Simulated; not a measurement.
# A thicker film of BN (10-10) from four thinner ones

In a field along its normal an insulating film takes a dipole p. Written as a length, p/(ε₀AE), it should grow by 1 − 1/ε for each ångström added.

**Method.** Plane waves with PAW datasets (the program's set soft_2), PBEsol; wurtzite films relaxed at a bulk in-plane lattice constant near the measured one, then held in weak fields of both signs with a dipole correction (A is the cell's area, E the outer field).

| run | distance between the outer atoms (Å) | p/(ε₀AE) (Å) |
| --- | --- | --- |
| 3 units | 5.001 | 5.950 |
| 4 units | 7.196 | 7.639 |
| 5 units | 9.396 | 9.350 |
| 6 units | 11.596 | 11.067 |
| 8 units | 15.994 | ? |

**Question.** What value belongs in the row marked “?”, and how far can the other rows tell?

A least-squares line through the 4 rows shown has slope 0.7761 and intercept 2.0620; no row lies more than 0.008 Å off it. That slope means ε = 1/(1 − 0.7761) = 4.47. At 15.994 it gives 0.7761 × 15.994 + 2.0620 = 14.475 Å, beyond the rows fitted. Rounding and scatter of the rows alone allow about ±0.018 Å there.

The run itself gives 14.505 Å: a miss of +0.030 Å, or 0.2 % of the value. The length is met to within 1 %, though ε is more sensitive than the length: the two thickest films give ε = 4.58.

Caveats: This is the electronic response alone. A unit is one step of the cut along the normal (a plane, a pair of planes or a cell), and the layers relax along it, away from their bulk spacing where the functional's lattice constant differs from the one held.

Wall times in the study that this comes from, which may hold more runs than are used here (PBEsol, BN, k-mesh 10×6×1, cutoff 420 eV), all on 4 threads of Intel Xeon at 2.50GHz (Skylake/Cascade Lake), shared host:

| run | atoms | runs | wall time |
| --- | --- | --- | --- |
| relaxation of atoms | 12 | 3 | 37 to 61 s each |
| SCF | 12 | 3 | 14 to 16 s each |
| relaxation of atoms | 16 | 1 | 94 s |
| SCF | 16 | 3 | 20 to 24 s each |
| relaxation of atoms | 20 | 3 | 69 s to 2.1 min each |
| SCF | 20 | 3 | 29 to 34 s each |
| relaxation of atoms | 24 | 3 | 2.8 to 3.6 min each |
| SCF | 24 | 3 | 37 to 43 s each |
| relaxation of atoms | 32 | 1 | 9.8 min |
| SCF and DOS | 32 | 1 | 2.6 min |
| SCF | 32 | 2 | 2.8 to 2.9 min each |
